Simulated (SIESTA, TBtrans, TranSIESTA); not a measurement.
# Transport through CO in line between two Si chains (relaxed at zero bias, lead layers held), part 3 of 3

Aim: the current through CO in line between two Si chains (relaxed at zero bias, lead layers held) as the bias grows, with the potential solved under bias. The current runs along the third cell vector; the first and last atoms are layers of the leads.

SIESTA 5.4.2, TranSIESTA 5.4.2 and TBtrans 5.4.2; PBEsol, numerical atomic orbitals (DZP), PseudoDojo norm-conserving files converted to PSML; Green functions with half-infinite leads (the session's first sound run).

So far, transmission at the Fermi level: step 5 (transmission at zero bias, case first run) 1.51; step 7 (bias 0.1 V) 1.52; step 9 (bias 0.2 V) 1.54; step 11 (bias 0.4 V) 1.57; step 14 (bias 0.7 V) 1.62.

**15. The series together**

Results by setting:

```
bias (V)  current (A, both spins)
     0.1                  1.18e-5
     0.2                  2.38e-5
     0.4                  4.86e-5
     0.7                  8.70e-5
```

The runs together. The transmission by energy, zero at the mean Fermi level:

```
energy (eV)    0.1    0.2    0.4    0.7
     -2.000      0      0      0      0
     -1.800      0      0      0      0
     -1.600      0      0      0      0
     -1.400      0      0      0      0
     -1.200  0.317  0.227      0      0
     -1.000  0.771  0.748  0.657      0
     -0.800   1.15   1.14   1.12   1.08
     -0.600   1.37   1.38   1.42   1.45
     -0.400   1.47   1.49   1.54   1.62
     -0.225   1.51   1.53   1.58   1.65
     -0.200   1.51   1.53   1.58   1.65
     -0.125   1.52   1.54   1.58   1.64
     -0.075   1.52   1.54   1.58   1.63
     -0.025   1.52   1.54   1.57   1.63
      0.000   1.52   1.54   1.57   1.62
      0.200   1.51   1.52   1.54   1.57
      0.400   1.47   1.48   1.48   1.49
      0.600   1.42   1.42   1.42   1.41
      0.800   1.36   1.36   1.35   1.33
      1.000   1.30   1.29   1.28   1.25
      1.200   1.23   1.23   1.21   1.19
      1.400   1.17   1.17   1.15   1.13
      1.600   1.11   1.11   1.10   1.08
      1.800   1.06   1.06   1.05   1.04
      2.000   1.01   1.01   1.00  0.996
```

**16. The I-V curve, case first run**

This step: PBEsol, numerical atomic orbitals (DZP), PseudoDojo norm-conserving files converted to PSML; open system by non-equilibrium Green functions (SIESTA post-processed).

The currents of all voltages are gathered, beside the estimate that a fixed zero-bias T(E) would give.

Current through one cell, both spins against bias:

```
bias (V)  self-consistent (μA)  from the zero-bias transmission (μA)
   0.000                     0                                     0
   0.100                  11.8                                  11.7
   0.200                  23.8                                  23.3
   0.400                  48.6                                  46.5
   0.700                  87.0                                  81.0
```

**17. The junction at zero bias: basis = "SZP"**

This step: PBEsol, numerical atomic orbitals (SZP), PseudoDojo norm-conserving files converted to PSML; open system by non-equilibrium Green functions (TranSIESTA 5.4.2).

Changed here: basis SZP. A smaller basis is cheaper as a rule and a larger one more complete; the conductance shows what that is worth. The electrode was run again at this level first.

Contents of DEV.fdf:

```
SystemLabel DEV
NumberOfAtoms 14
NumberOfSpecies 3
%block ChemicalSpeciesLabel
  1 14 Si
  2 6 C
  3 8 O
%endblock ChemicalSpeciesLabel
LatticeConstant 1.0 Ang
%block LatticeVectors
  9.000000 0.000000 0.000000
  0.000000 9.000000 0.000000
  0.000000 0.000000 28.612900
%endblock LatticeVectors
AtomicCoordinatesFormat Ang
%block AtomicCoordinatesAndAtomicSpecies
  4.500000 4.500000 1.100000 1
  4.500000 4.500000 3.300000 1
  4.500000 4.500000 5.500000 1
  4.500000 4.500000 7.700000 1
  4.500000 4.500000 9.790462 1
  4.500000 4.500000 11.898989 1
  4.500000 4.500000 13.531720 2
  4.500000 4.500000 14.783040 3
  4.500000 4.500000 16.473397 1
  4.500000 4.500000 18.746381 1
  4.500000 4.500000 20.912900 1
  4.500000 4.500000 23.112900 1
  4.500000 4.500000 25.312900 1
  4.500000 4.500000 27.512900 1
%endblock AtomicCoordinatesAndAtomicSpecies
XC.Functional GGA
XC.Authors PBEsol
PAO.BasisSize SZP
PAO.EnergyShift 0.01 Ry
PAO.SplitNorm 0.15
Mesh.Cutoff 300 Ry
ElectronicTemperature 300 K
Spin non-polarized
MaxSCFIterations 200
SCF.MustConverge true
SCF.DM.Tolerance 0.002
SCF.H.Tolerance 0.03 eV
TS.SCF.DM.Tolerance 0.0001
TS.SCF.H.Tolerance 2.205e-04 Ry
SCF.Mixer.Method Pulay
SCF.Mixer.Weight 0.1
SCF.Mixer.History 10
WriteMullikenPop 1
%block kgrid.MonkhorstPack
  1 0 0 0.0
  0 1 0 0.0
  0 0 6 0.0
%endblock kgrid.MonkhorstPack
%block TS.Elecs
  Left
  Right
%endblock TS.Elecs
%block TS.Elec.Left
  HS ELEC.TSHS
  DM-init bulk
  chemical-potential Left
  semi-inf-direction -A3
  electrode-position 1
  bulk true
  Eta 0.0001 eV
  Out-of-core true
  tbt.Out-of-core false
%endblock TS.Elec.Left
%block TS.Elec.Right
  HS ELEC.TSHS
  DM-init bulk
  chemical-potential Right
  semi-inf-direction +A3
  electrode-position end -1
  bulk true
  Eta 0.0001 eV
  Out-of-core true
  tbt.Out-of-core false
%endblock TS.Elec.Right
%block TS.ChemPots
  Left
  Right
%endblock TS.ChemPots
%block TS.ChemPot.Left
  mu V/2
  contour.eq
    begin
      C-Left
      T-Left
    end
%endblock TS.ChemPot.Left
%block TS.Contour.C-Left
  part circle
  from -40.0 eV + V/2 to -10 kT + V/2
  points 25
  method g-legendre
%endblock TS.Contour.C-Left
%block TS.Contour.T-Left
  part tail
  from prev to inf
  points 10
  method g-fermi
%endblock TS.Contour.T-Left
%block TS.ChemPot.Right
  mu -V/2
  contour.eq
    begin
      C-Right
      T-Right
    end
%endblock TS.ChemPot.Right
%block TS.Contour.C-Right
  part circle
  from -40.0 eV - V/2 to -10 kT - V/2
  points 25
  method g-legendre
%endblock TS.Contour.C-Right
%block TS.Contour.T-Right
  part tail
  from prev to inf
  points 10
  method g-fermi
%endblock TS.Contour.T-Right
TS.Elecs.Neglect.Principal true
TS.Contours.Eq.Pole 2.5 eV
%block TS.Contours.nEq
  neq
%endblock TS.Contours.nEq
%block TS.Contour.nEq.neq
  part line
  from -|V|/2 - 5 kT to |V|/2 + 5 kT
  delta 0.02 eV
  method mid-rule
%endblock TS.Contour.nEq.neq
SaveElectrostaticPotential true
DM.UseSaveDM true
SolutionMethod transiesta
TS.Voltage 0 eV
TS.SCF.dQ.Converge false
TS.Contours.nEq.Eta 0.005 eV
```

Run with:

```
> OMP_NUM_THREADS=1 mpirun -n 4 siesta DEV.fdf > main.v0.scf0.out
```

The job ended after 17 s (4 MPI ranks of Arm Neoverse V2, shared host; peak memory 1 GiB).

Numbers from this step:

| Quantity | Value |
| --- | --- |
| orbitals | 126 |
| excess charge of the open region | 0.0441 e |

The open region is not held to a fixed charge; it ends 0.044 electron over neutrality, which can shift levels. The largest force on an atom between the electrode layers and over 3 Å from them is 3.5 eV/Å.

**18. T(E) at 0 V: basis = "SZP"**

This step: PBEsol, numerical atomic orbitals (SZP), PseudoDojo norm-conserving files converted to PSML; open system by non-equilibrium Green functions (TBtrans 5.4.2).

Contents of TBT.fdf:

```
TS.Voltage 0 eV
%block TBT.k
  1 0 0 0.0
  0 1 0 0.0
  0 0 1 0.0
%endblock TBT.k
%block TBT.Contour.line
  from -2.0125 eV to 2.0125 eV
  delta 0.025 eV
  method mid-rule
%endblock TBT.Contour.line
TBT.T.Bulk true
TBT.DOS.Gf true
TBT.T.Eig 3
TBT.Elecs.Eta 0.0001 eV
TBT.DOS.A true
TBT.Current.Orb true
%include DEV.fdf
```

Run with:

```
> OMP_NUM_THREADS=1 mpirun -n 4 tbtrans TBT.fdf > main.v0.tbt0.out
```

The job ended after 0.83 s (4 MPI ranks; peak memory 0.2 GiB).

This step gave:

```yaml
transmission_at_the_fermi_level: 1.458
conductance: 1.457 G₀
thermopower: 0.2421 μV/K
```

One spin; set to 0 where a lead has no channel. Table of transmission by energy, zero at the Fermi level:

energy (eV), transmission and a bar:
```
   -2.000       0.00 
   -1.900       0.00 
   -1.800       0.00 
   -1.700       0.00 
   -1.600       0.00 
   -1.500       0.00 
   -1.400       0.00 
   -1.300       0.01 
   -1.200       0.26 #####
   -1.100       0.47 ##########
   -1.000       0.71 ###############
   -0.900       0.91 ###################
   -0.800       1.07 ######################
   -0.700       1.20 #########################
   -0.600       1.29 ###########################
   -0.500       1.36 ############################
   -0.400       1.41 #############################
   -0.300       1.44 ##############################
   -0.200       1.45 ##############################
   -0.100       1.46 ##############################
   -0.075       1.46 ##############################
    0.000       1.46 ##############################
    0.100       1.45 ##############################
    0.200       1.44 ##############################
    0.300       1.42 #############################
    0.400       1.40 #############################
    0.500       1.37 ############################
    0.600       1.34 ############################
    0.700       1.31 ###########################
    0.800       1.28 ##########################
    0.900       1.25 ##########################
    1.000       1.22 #########################
    1.100       1.19 ########################
    1.200       1.16 ########################
    1.300       1.13 #######################
    1.400       1.10 #######################
    1.500       1.08 ######################
    1.600       1.05 ######################
    1.700       1.03 #####################
    1.800       1.00 #####################
    1.900       0.98 ####################
    2.000       0.95 ####################
```

The conductance is 1.46 G0, 3.2 % under that of the case first run. The largest eigenchannels at the Fermi level pass 0.69, 0.69 and 0.072.

**19. The I-V curve, case basis SZP**

This step: PBEsol, numerical atomic orbitals (SZP), PseudoDojo norm-conserving files converted to PSML; open system by non-equilibrium Green functions (SIESTA post-processed).

The current through one cell, both spins by bias:

```
bias (V)  self-consistent (μA)  from the zero-bias transmission (μA)
  0.0000                     0                                     0
  0.1000                  11.4                                  11.3
  0.2000                  23.1                                  22.6
```

**20. Results**

| Quantity | Value |
| --- | --- |
| conductance, first run | 1.51 G₀ |
| conductance, basis SZP | 1.46 G₀ |
| largest force component left on a free atom in the relaxation shown, at its settings | 0.0370 eV/Å |
| current at 0.7 V, first run | 87.0 μA |
| current at 0.2 V, basis SZP | 23.1 μA |

In words: The junction conducts 1.51 G0 at zero bias and carries 87.0 μA at 0.7 V. In the case first run the junction passes 50 % of what the lead's channels allow. At 0.7 V the self-consistent current is 1.1 times what the zero-bias transmission gives. The leads are evenly spaced chains of single atoms, an idealisation: real ones can dimerise or buckle, and some carry moments. Of the session's 21 records, 5 are not shown: repeated electrode runs and relaxations, cycles of the same form as earlier ones, some side tests of settings, or summaries that rest on unsound runs.

[Logs are printed without paths, hosts, clocks, repeated set-up lines and the standing remarks that a program may print on its own settings, such as how far it seeks lower states.]

[Hosts, paths, dates, database ids (printed as entryN), source tags and the programs' standing remarks are cut or masked in the printed files.]
